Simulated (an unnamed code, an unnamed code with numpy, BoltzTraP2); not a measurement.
# CsCuBr2 (invented, alpha-NaFeO2 type): band edges, effective masses and transport, part 3 of 4

Wanted: the gap, valleys, effective masses and constant-relaxation-time transport of CsCuBr2 (invented, alpha-NaFeO2 type).

unnamed code; DFT PBE, scalar-relativistic, plane waves, PAW.

So far, gap on the ground-state mesh (eV): step 2 (a first look on a coarse mesh) 1.14; step 3 (rough relaxation) 1.08; step 4 (relaxation) 1.09; step 5 (tighter thresholds) 1.09. The relaxed cell has a = 4.315, c = 23.027 Å (conventional setting).

## 7. Curvature at the band edges

The curvature is taken from levels at small steps around each extremum, in 13 directions and at two step lengths.

Contents of input.yaml:

```yaml
crystal:
  lattice:
    - [2.1572609545, 1.2454953671, 7.675701001]
    - [-2.1572609545, 1.2454953671, 7.675701001]
    - [0.0, -2.4909902113, 7.6757010859]
  atoms:
    - { symbol: Cs, position: [1.0, 0.0, 0.0] }
    - { symbol: Cu, position: [0.5, 0.5, 0.5] }
    - { symbol: Br, position: [0.2243872453, 0.2243872453, 0.2243872453] }
    - { symbol: Br, position: [0.7756127547, 0.7756127547, 0.7756127547] }
kpoints:
  mp_grid: { grid: [9, 9, 9] }
hamiltonian:
  xc: pbe
scf:
  occupations: { method: gaussian, width: 0.01 }
  n_extra_bands: 10
output:
  eigenvalues: true
  eigenstates:
    kpoints:
      - [0.0, 0.0, 0.0]
      - [0.00274671, -0.00274671, 0.0]
      - [0.001585814, 0.001585814, -0.003171627]
      - [0.009773006, 0.009773006, 0.009773006]
      - [0.003063557, -0.000820877, -0.002242679]
      - [0.000820877, -0.003063557, 0.002242679]
      - [0.008852776, 0.004968342, 0.006910559]
      - [-0.004968342, -0.008852776, -0.006910559]
      [... 151 more points cut here ...]
checkpoint:
  read: start.run
  write: ck
  compress: false
  write_wavefunctions: false
  write_every: 100000
```

On the command line:

```sh
$ dft run input.yaml --threads 2 --pin off --max-ram 5120MiB --backend cpu --events-out ev --progress --plain --runs-dir out
```

Numbers of over 12 decimals in the logs are rounded to 6 here.

Log:

```text
[...]
Crystal: 4 atoms, lattice volume = 123.741 Å³
Basis set: ecut = 420 eV, 2413 PW (Γ), FFT grids on a1−a3, a2−a3, a3
Bands: 31, of which v1, the nominal top of the filled ones, is band 21 counted from 1 (20 counted from 0)
Symmetry: 12 space group operations
[...]
k-points: 85 of 729
[...]
SCF iter   3: F=-17865.493325 eV  HF=-17865.493325 eV  |F-HF|=5.46e-11  |Δ(HF+E_count)|=  5.09e-11  Δρ=4.91e-7  dr2=2.46e-10  ethr=1.19e-12  ⟨swp⟩=1.1  Hψ=6230  notcnv=0
SCF 1 converged in 3 iterations: F = -17865.493325 eV  dr2 = 2.46e-10
[...]
SCF converged after 3 iterations
Free energy (F): -17865.493325 eV
[...]
Internal energy: -17865.493325 eV  (E = F + TS)
E sigma→0 (E₀):  -17865.493325 eV
Fermi energy:    6.414954 eV
[...]
--- Band table (eV; the first three rows and the last of 85) ---
  k-point 0: bands = [... 17 lower, 5.1179, 5.2007, 5.8216, 5.8216, 6.9616, 8.8553, 9.5862, 10.5387, ... 6 higher]
  k-point 1: bands = [... 17 lower, 5.1558, 5.2386, 5.7609, 5.8060, 7.3894, 9.0237, 9.6430, 10.5473, ... 6 higher]
  k-point 2: bands = [... 17 lower, 5.2143, 5.2665, 5.6227, 5.7872, 8.1613, 9.0855, 9.7211, 10.8711, ... 6 higher]
  k-point 84: bands = [... 17 lower, 5.1553, 5.2404, 5.7441, 5.8297, 8.0545, 8.5465, 9.4791, 10.2810, ... 6 higher]
```

Wall time 12 s (2 threads of Intel Xeon Platinum 8488C (Sapphire Rapids), shared host); peak memory 0.62 GiB; 23 s of CPU time.

Numbers from this step:

```
gap                             : 1.092 eV
least direct gap at the extrema : 1.14 eV
```

Principal masses from central differences at 0.008 and 0.03 1/Å; none where several bands meet, where no mass tensor could be fitted or where the gap at the point is too small for a parabola. Band extrema:

| band | point | k1 | k2 | k3 | valleys in the zone | degeneracy | E - E_VBM (eV) | direct gap there (eV) | m1 (m_e) | m2 (m_e) | m3 (m_e) | DOS mass of one valley (m_e) | conductivity mass (m_e) | non-parabolicity (1/eV) |
| --- | --- | --- | --- | --- | --- | --- | --- | --- | --- | --- | --- | --- | --- | --- |
| conduction | Γ | 0 | 0 | 0 | 1 | 1 | 1.092 | 1.14 | 0.282 | 0.282 | 0.327 | 0.296 | 0.296 | - |
| valence | T | -0.5 | -0.5 | -0.5 | 1 | 2 | 0 | 2.11 | - | - | - | - | - | - |
| valence | L | 0 | 0 | -0.5 | 3 | 1 | -0.0444 | 2.656 | 1.04 | 3.38 | 12.8 | 3.55 | 2.24 | - |

Cartesian directions of the cell. Directional masses, by row:

| band | point | branch from the edge | offset from the edge (eV) | m along 100 (m_e) | m along 010 (m_e) | m along 001 (m_e) | m along 110 (m_e) | m along 101 (m_e) | m along 011 (m_e) | m along 111 (m_e) |
| --- | --- | --- | --- | --- | --- | --- | --- | --- | --- | --- |
| conduction | Γ | 1 | 0 | 0.282 | 0.282 | 0.327 | 0.282 | 0.303 | 0.303 | 0.296 |
| valence | T | 1 | 0 | 3.13 | 3.13 | 5.46 | 3.13 | 4.67 | 2.6 | 5.71 |
| valence | T | 2 | 0 | 0.837 | 0.838 | 5.46 | 0.837 | 1.38 | 1.79 | 1.05 |
| valence | L | 1 | 0 | 1.03 | 7.33 | 4.2 | 1.81 | 1.67 | 3.5 | 1.96 |

The band alignment (eV, zero at the valence-band maximum):

|  | energy (eV) |
| --- | --- |
| conduction Γ | 1.09 |
| valence T | 0.00 |
| valence T | 0.00 |
| valence L | -0.04 |

The refined gap is 1.092 eV, within a few meV of the value on the ground-state mesh. Spin–orbit coupling is left out, and with these heavy atoms it can move the edges and change the masses.

## 8. Boltzmann transport at constant relaxation time

Boltzmann transport with one relaxation time: doping only moves the chemical potential, and τ drops out of the Seebeck and Hall coefficients.

This step: DFT PBE, scalar-relativistic, plane waves, PAW (unnamed code with numpy post-processing).

This step gave:

```
hole density-of-states mass at 300 K     : 8.72 m_e, all valleys
electron density-of-states mass at 300 K : 0.3 m_e, all valleys; rough where light
gap used                                 : 1.092 eV
```

Rigid bands, constant relaxation time; rows that the mesh does not resolve are left out; y agrees with x. Transport, by row, the first 40 of 47 rows:

| T (K) | doping (cm^-3, + holes) | mu - E_VBM (eV) | S x (uV/K) | S z (uV/K) | sigma/tau x (1/(Ω m s)) | sigma/tau z (1/(Ω m s)) | kappa_e/tau x (W/(m K s)) | kappa_e/tau z (W/(m K s)) | S² sigma/tau x (W/(m K² s)) | S² sigma/tau z (W/(m K² s)) | R_H, B along z (cm³/C) | Lorenz number (1e-8 V²/K²) | conductivity mass (m_e) | minority/majority carriers | mean S with tau ~ 1/DOS (uV/K) |
| --- | --- | --- | --- | --- | --- | --- | --- | --- | --- | --- | --- | --- | --- | --- | --- |
| 300 | -1.00e21 | 1.958 | -11.5 | -3.7 | 5.35e19 | 3.34e19 | 3.91e14 | 2.36e14 | 7.08e9 | 4.56e8 | -0.0061 | 2.42 | 0.602 | 8.10e-34 | 7.6 |
| 300 | -3.00e20 | 1.559 | -22.5 | -20.3 | 2.24e19 | 1.71e19 | 1.62e14 | 1.23e14 | 1.13e10 | 7.02e9 | -0.0208 | 2.41 | 0.41 | 1.40e-26 | -6.6 |
| 300 | -1.00e20 | 1.334 | -43.8 | -41.9 | 8.64e18 | 6.99e18 | 6.10e13 | 4.91e13 | 1.66e10 | 1.23e10 | -0.0625 | 2.35 | 0.348 | 2.50e-22 | -23 |
| 300 | -3.00e19 | 1.201 | -89.8 | -88.3 | 2.78e18 | 2.32e18 | 1.82e13 | 1.51e13 | 2.24e10 | 1.81e10 | -0.208 | 2.18 | 0.322 | 1.40e-19 | -59.3 |
| 300 | -1.00e19 | 1.135 | -156.6 | -155.6 | 9.54e17 | 8.02e17 | 5.75e12 | 4.79e12 | 2.34e10 | 1.94e10 | -0.624 | 2 | 0.312 | 5.40e-18 | -117.6 |
| 300 | -3.00e18 | 1.09 | -248.1 | -247.3 | 2.90e17 | 2.44e17 | 1.65e12 | 1.38e12 | 1.78e10 | 1.49e10 | -2.08 | 1.9 | 0.308 | 1.00e-16 | -203.6 |
| 300 | -1.00e18 | 1.057 | -339 | -338.2 | 9.70e16 | 8.18e16 | 5.43e11 | 4.53e11 | 1.11e10 | 9.36e9 | -6.23 | 1.86 | 0.307 | 1.10e-15 | -292.3 |
| 300 | -1.00e17 | 0.996 | -535.7 | -534.8 | 9.72e15 | 8.20e15 | 5.38e10 | 4.50e10 | 2.79e9 | 2.35e9 | -62.3 | 1.84 | 0.306 | 1.20e-13 | -487.9 |
| 300 | 1.00e17 | 0.2268 | 973.8 | 963.3 | 8.27e14 | 1.75e14 | 3.52e9 | 8.77e8 | 7.84e8 | 1.63e8 | 75.6 | 1.44 | 4.62 | 1.20e-13 | 882 |
| 300 | 1.00e18 | 0.1673 | 775.4 | 764.9 | 8.27e15 | 1.75e15 | 3.52e10 | 8.77e9 | 4.97e9 | 1.03e9 | 7.56 | 1.44 | 4.62 | 1.20e-15 | 683.6 |
| 300 | 3.00e18 | 0.1389 | 680.8 | 670.3 | 2.48e16 | 5.26e15 | 1.06e11 | 2.63e10 | 1.15e10 | 2.36e9 | 2.52 | 1.44 | 4.62 | 1.30e-16 | 589 |
| 300 | 1.00e19 | 0.1077 | 577.2 | 566.8 | 8.25e16 | 1.75e16 | 3.51e11 | 8.75e10 | 2.75e10 | 5.62e9 | 0.756 | 1.44 | 4.63 | 1.20e-17 | 485.4 |
| 300 | 3.00e19 | 0.0791 | 483 | 472.7 | 2.47e17 | 5.22e16 | 1.05e12 | 2.61e11 | 5.76e10 | 1.17e10 | 0.252 | 1.44 | 4.65 | 1.30e-18 | 391.3 |
| 300 | 1.00e20 | 0.0474 | 380.7 | 371 | 8.14e17 | 1.71e17 | 3.45e12 | 8.60e11 | 1.18e11 | 2.36e10 | 0.0754 | 1.44 | 4.7 | 1.20e-19 | 289.6 |
| 300 | 3.00e20 | 0.0174 | 289.8 | 281.7 | 2.37e18 | 4.93e17 | 9.95e12 | 2.49e12 | 1.99e11 | 3.91e10 | 0.025 | 1.43 | 4.85 | 1.20e-20 | 200.5 |
| 300 | 1.00e21 | -0.0187 | 196.2 | 192.7 | 7.24e18 | 1.46e18 | 2.95e13 | 7.49e12 | 2.79e11 | 5.41e10 | 0.00729 | 1.39 | 5.31 | 9.10e-22 | 115 |
| 600 | -1.00e21 | 1.95 | -23.4 | -3.2 | 5.29e19 | 3.21e19 | 7.64e14 | 4.01e14 | 2.89e10 | 3.29e8 | -0.00614 | 2.33 | 0.613 | 1.10e-16 | 14.1 |
| 600 | -3.00e20 | 1.552 | -45 | -40.4 | 2.21e19 | 1.68e19 | 3.10e14 | 2.31e14 | 4.47e10 | 2.73e10 | -0.0208 | 2.33 | 0.416 | 8.00e-13 | -14.3 |
| 600 | -1.00e20 | 1.324 | -84.7 | -81.1 | 8.47e18 | 6.80e18 | 1.11e14 | 8.77e13 | 6.07e10 | 4.48e10 | -0.0626 | 2.18 | 0.356 | 2.00e-10 | -48.3 |
| 600 | -3.00e19 | 1.18 | -155.5 | -152.5 | 2.70e18 | 2.23e18 | 3.25e13 | 2.61e13 | 6.54e10 | 5.19e10 | -0.209 | 1.99 | 0.332 | 1.10e-8 | -111.8 |
| 600 | -1.00e19 | 1.096 | -237.8 | -235.2 | 9.20e17 | 7.65e17 | 1.05e13 | 8.50e12 | 5.21e10 | 4.23e10 | -0.626 | 1.89 | 0.324 | 1.60e-7 | -190.1 |
| 600 | -3.00e18 | 1.024 | -336.8 | -334.3 | 2.78e17 | 2.32e17 | 3.11e12 | 2.52e12 | 3.16e10 | 2.59e10 | -2.08 | 1.85 | 0.322 | 2.20e-6 | -287 |
| 600 | -1.00e18 | 0.9644 | -430.1 | -427.6 | 9.30e16 | 7.75e16 | 1.03e12 | 8.36e11 | 1.72e10 | 1.42e10 | -6.25 | 1.83 | 0.321 | 2.10e-5 | -379.6 |
| 600 | -1.00e17 | 0.8442 | -627.4 | -625.2 | 9.33e15 | 7.78e15 | 1.06e11 | 8.43e10 | 3.67e9 | 3.04e9 | -62.4 | 1.87 | 0.32 | 0.0021 | -576.9 |
| 600 | 1.00e17 | 0.5258 | 955.5 | 764.4 | 5.06e14 | 1.24e14 | 5.75e10 | 4.31e10 | 4.62e8 | 72300000 | 32.4 | 23.2 | 7.46 | 0.0021 | -904.2 |
| 600 | 1.00e18 | 0.4069 | 842.6 | 858.9 | 4.85e15 | 1.07e15 | 2.51e10 | 1.17e10 | 3.44e9 | 7.90e8 | 8.36 | 0.959 | 7.85 | 2.10e-5 | 654.7 |
| 600 | 3.00e18 | 0.3501 | 748.7 | 767.2 | 1.45e16 | 3.21e15 | 6.00e10 | 2.20e10 | 8.15e9 | 1.89e9 | 2.8 | 0.733 | 7.85 | 2.40e-6 | 685.7 |
| 600 | 1.00e19 | 0.2878 | 645.1 | 663.9 | 4.84e16 | 1.07e16 | 1.94e11 | 6.85e10 | 2.02e10 | 4.71e9 | 0.842 | 0.707 | 7.86 | 2.10e-7 | 597.4 |
| 600 | 3.00e19 | 0.2309 | 550.5 | 569.3 | 1.45e17 | 3.20e16 | 5.79e11 | 2.04e11 | 4.40e10 | 1.04e10 | 0.28 | 0.705 | 7.87 | 2.40e-8 | 504.1 |
| 600 | 1.00e20 | 0.1683 | 446.8 | 465.9 | 4.82e17 | 1.06e17 | 1.92e12 | 6.76e11 | 9.61e10 | 2.31e10 | 0.084 | 0.704 | 7.91 | 2.10e-9 | 401.1 |
| 600 | 3.00e20 | 0.1105 | 352.3 | 372 | 1.43e18 | 3.15e17 | 5.69e12 | 2.00e12 | 1.77e11 | 4.36e10 | 0.0279 | 0.704 | 8.01 | 2.30e-10 | 307.9 |
| 600 | 1.00e21 | 0.0449 | 248.9 | 270.8 | 4.54e18 | 1.01e18 | 1.81e13 | 6.43e12 | 2.81e11 | 7.42e10 | 0.00827 | 0.705 | 8.37 | 1.90e-11 | 209.2 |
| 900 | -3.00e20 | 1.54 | -66.9 | -59.1 | 2.16e19 | 1.62e19 | 4.36e14 | 3.08e14 | 9.70e10 | 5.67e10 | -0.0209 | 2.2 | 0.426 | 4.00e-8 | -23.7 |
| 900 | -1.00e20 | 1.305 | -119.9 | -114.5 | 8.23e18 | 6.54e18 | 1.53e14 | 1.16e14 | 1.18e11 | 8.57e10 | -0.0628 | 2.04 | 0.368 | 2.50e-6 | -73.1 |
| 900 | -3.00e19 | 1.145 | -202.4 | -197.7 | 2.61e18 | 2.12e18 | 4.51e13 | 3.50e13 | 1.07e11 | 8.29e10 | -0.209 | 1.9 | 0.346 | 6.50e-5 | -151.3 |
| 900 | -1.00e19 | 1.038 | -289.7 | -285.4 | 8.86e17 | 7.25e17 | 1.49e13 | 1.16e13 | 7.43e10 | 5.90e10 | -0.627 | 1.84 | 0.339 | 7.70e-4 | -236.6 |
| 900 | -3.00e18 | 0.9378 | -389.5 | -385.7 | 2.70e17 | 2.21e17 | 4.67e12 | 3.54e12 | 4.09e10 | 3.29e10 | -2.07 | 1.88 | 0.336 | 0.0093 | -336.1 |
| 900 | -1.00e18 | 0.8558 | -473.6 | -472.5 | 9.68e16 | 7.93e16 | 2.19e12 | 1.39e12 | 2.17e10 | 1.77e10 | -5.77 | 2.35 | - | 0.075 | -423.8 |
| 900 | -1.00e17 | 0.768 | -533.6 | -557.7 | 3.23e16 | 2.60e16 | 2.32e12 | 8.66e11 | 9.19e9 | 8.09e9 | -16.9 | 6.75 | - | 0.72 | -520.3 |
| 900 | 1.00e17 | 0.742 | -525.4 | -574.6 | 2.37e16 | 1.88e16 | 2.83e12 | 9.30e11 | 6.55e9 | 6.21e9 | -22.4 | 11.1 | - | 0.72 | -551.5 |

Mean of the diagonal. Seebeck coefficient against p-type doping:

| p-type doping (cm^-3) | 300 K (μV/K) | 600 K (μV/K) | 900 K (μV/K) |
| --- | --- | --- | --- |
| 1.0e17 | 970 | 892 | -542 |
| 1.0e18 | 772 | 848 | -287 |
| 3.0e18 | 677 | 755 | 320 |
| 1.0e19 | 574 | 651 | 611 |
| 3.0e19 | 480 | 557 | 572 |
| 1.0e20 | 377 | 453 | 475 |
| 3.0e20 | 287 | 359 | 380 |
| 1.0e21 | 195 | 256 | 276 |

The density of states has structure finer than the step of the table below, so its rows give means over 0.1 eV, whole bins alone (the curve runs from -1.5 to 2.58 eV). Peaks (eV: height): -0.74: 53.0, -0.64: 60.0, -0.26: 30.6, -0.12: 21.5.

Table of density of states by energy, zero at the valence-band maximum; means over each step:

| energy (eV) | density of states (states/eV/cell) |
| --- | --- |
| -0.9 | 0 |
| -0.8 | 5.35 |
| -0.7 | 27.6 |
| -0.6 | 27.1 |
| -0.5 | 0 |
| -0.4 | 0 |
| -0.3 | 10.1 |
| -0.2 | 13.8 |
| -0.1 | 14.8 |
| 0.0 | 1.42 |
| 0.1 | 0 |
| 0.2 | 0 |
| 0.3 | 0 |
| 0.4 | 0 |
| 0.5 | 0 |
| 0.6 | 0 |
| 0.7 | 0 |
| 0.8 | 0 |
| 0.9 | 0 |
| 1.0 | 0 |
| 1.1 | 0.0133 |
| 1.2 | 0.0479 |
| 1.3 | 0.0731 |
| 1.4 | 0.0970 |
| 1.5 | 0.124 |
| 1.6 | 0.152 |
| 1.7 | 0.187 |
| 1.8 | 0.228 |
| 1.9 | 0.281 |
| 2.0 | 0.354 |
| 2.1 | 0.486 |
| 2.2 | 0.572 |
| 2.3 | 0.620 |
| 2.4 | 0.700 |
| 2.5 | 1.01 |

The hot, lightly doped rows show conduction by both carriers. Its onset is set by the gap, which a semilocal level does not get right.

Settings: bands on 18×18×18 points, 3240 star functions (5 a point), sums on 120×120×120; no shift of the gap.

The thermal density-of-states mass of electrons, 0.3 mₑ, agrees with 0.30 mₑ from the curvature and the valley count.

## 9. The same bands in BoltzTraP2

BoltzTraP2 reads the same dense bands, as an independent check.

This step: DFT PBE, scalar-relativistic, plane waves, PAW; rigid bands, constant relaxation time (BoltzTraP2 26.3.1).

On the command line:

```sh
$ btp2 -vv -n 2 interpolate -m 3 -e -0.1 -E 0.1 boltztrap.boltztrap
$ btp2 -vv -n 2 integrate interpolation.bt2 200:900:200
```

Log:

```text
[... loader messages cut ...]
INFO    │ successfully loaded a VASP calculation
INFO    │ Fermi energy: 0.235770
INFO    │ Number of independent second-order linear response tensors: 2
INFO    │ Nvalence (before BANDANA) = 42.0
INFO    │ BANDANA output
INFO    │ 15 0.116762 0.143185 True
INFO    │ 16 0.187062 0.189910 True
INFO    │ 17 0.188080 0.193545 True
INFO    │ 18 0.191119 0.194018 True
INFO    │ 19 0.204258 0.215706 True
INFO    │ 20 0.206630 0.215706 True
INFO    │ 21 0.255832 0.338211 True
INFO    │ 22 0.307111 0.368176 True
INFO    │ Nvalence (after BANDANA chops off low and high lying bands) = 12.0
INFO    │ there are 580 irreducible k points in the input
INFO    │ 1740 irreducible k points have been requested
INFO    │ 12 unique rotations
INFO    │ 20880 total k points in the sphere
INFO    │ 1843 irreducible k points have been generated
INFO    │ the interpolation took 0.604 s
INFO    │ about to save the results to <dir>
INFO    │ saving the results took 0.0872 s
INFO    │ successfully loaded a BT2 calculation
INFO    │ Fermi energy: 0.235770
INFO    │ sucessfully loaded interpolation.bt2
INFO    │ rebuilding the bands took 0.794 s
INFO    │ computing the DOS took 0.449 s
INFO    │ smoothing the DOS took 0.000746 s
INFO    │ Temperatures: [200. 400. 600. 800.]
INFO    │ Fermi level from DFT: 0.235770
INFO    │ Refined Fermi level: 0.235679
INFO    │ Intrinsic chemical potential for each T: [0.23567875 0.23567875 0.23567875 0.23567875]
INFO    │ Chemical potentials: [0.13989395 0.14021059 0.14052724 0.14084388 0.14116052 0.14147717
INFO    │  ...
INFO    │ computing the FD moments took 0.235 s
INFO    │ trace output file: interpolation.trace
INFO    │ conductivity/seebeck output file: interpolation.condtens
INFO    │ Hall coefficient output file: interpolation.halltens
INFO    │ JSON output file: interpolation.btj
```

It took 5.8 s on 2 threads; peak memory 1.2 GiB; 6.8 s of CPU time.

(Continued in part 4 of 4.)

[Launcher and loader lines and one remark on files are left out of these logs.]

[Logs are printed without paths, hosts, clocks, repeated set-up lines and the standing remarks that a program may print on its own settings, such as how far it seeks lower states.]

[Hosts, paths, dates, database ids (printed as entryN), source tags and the programs' standing remarks are cut or masked in the printed files.]
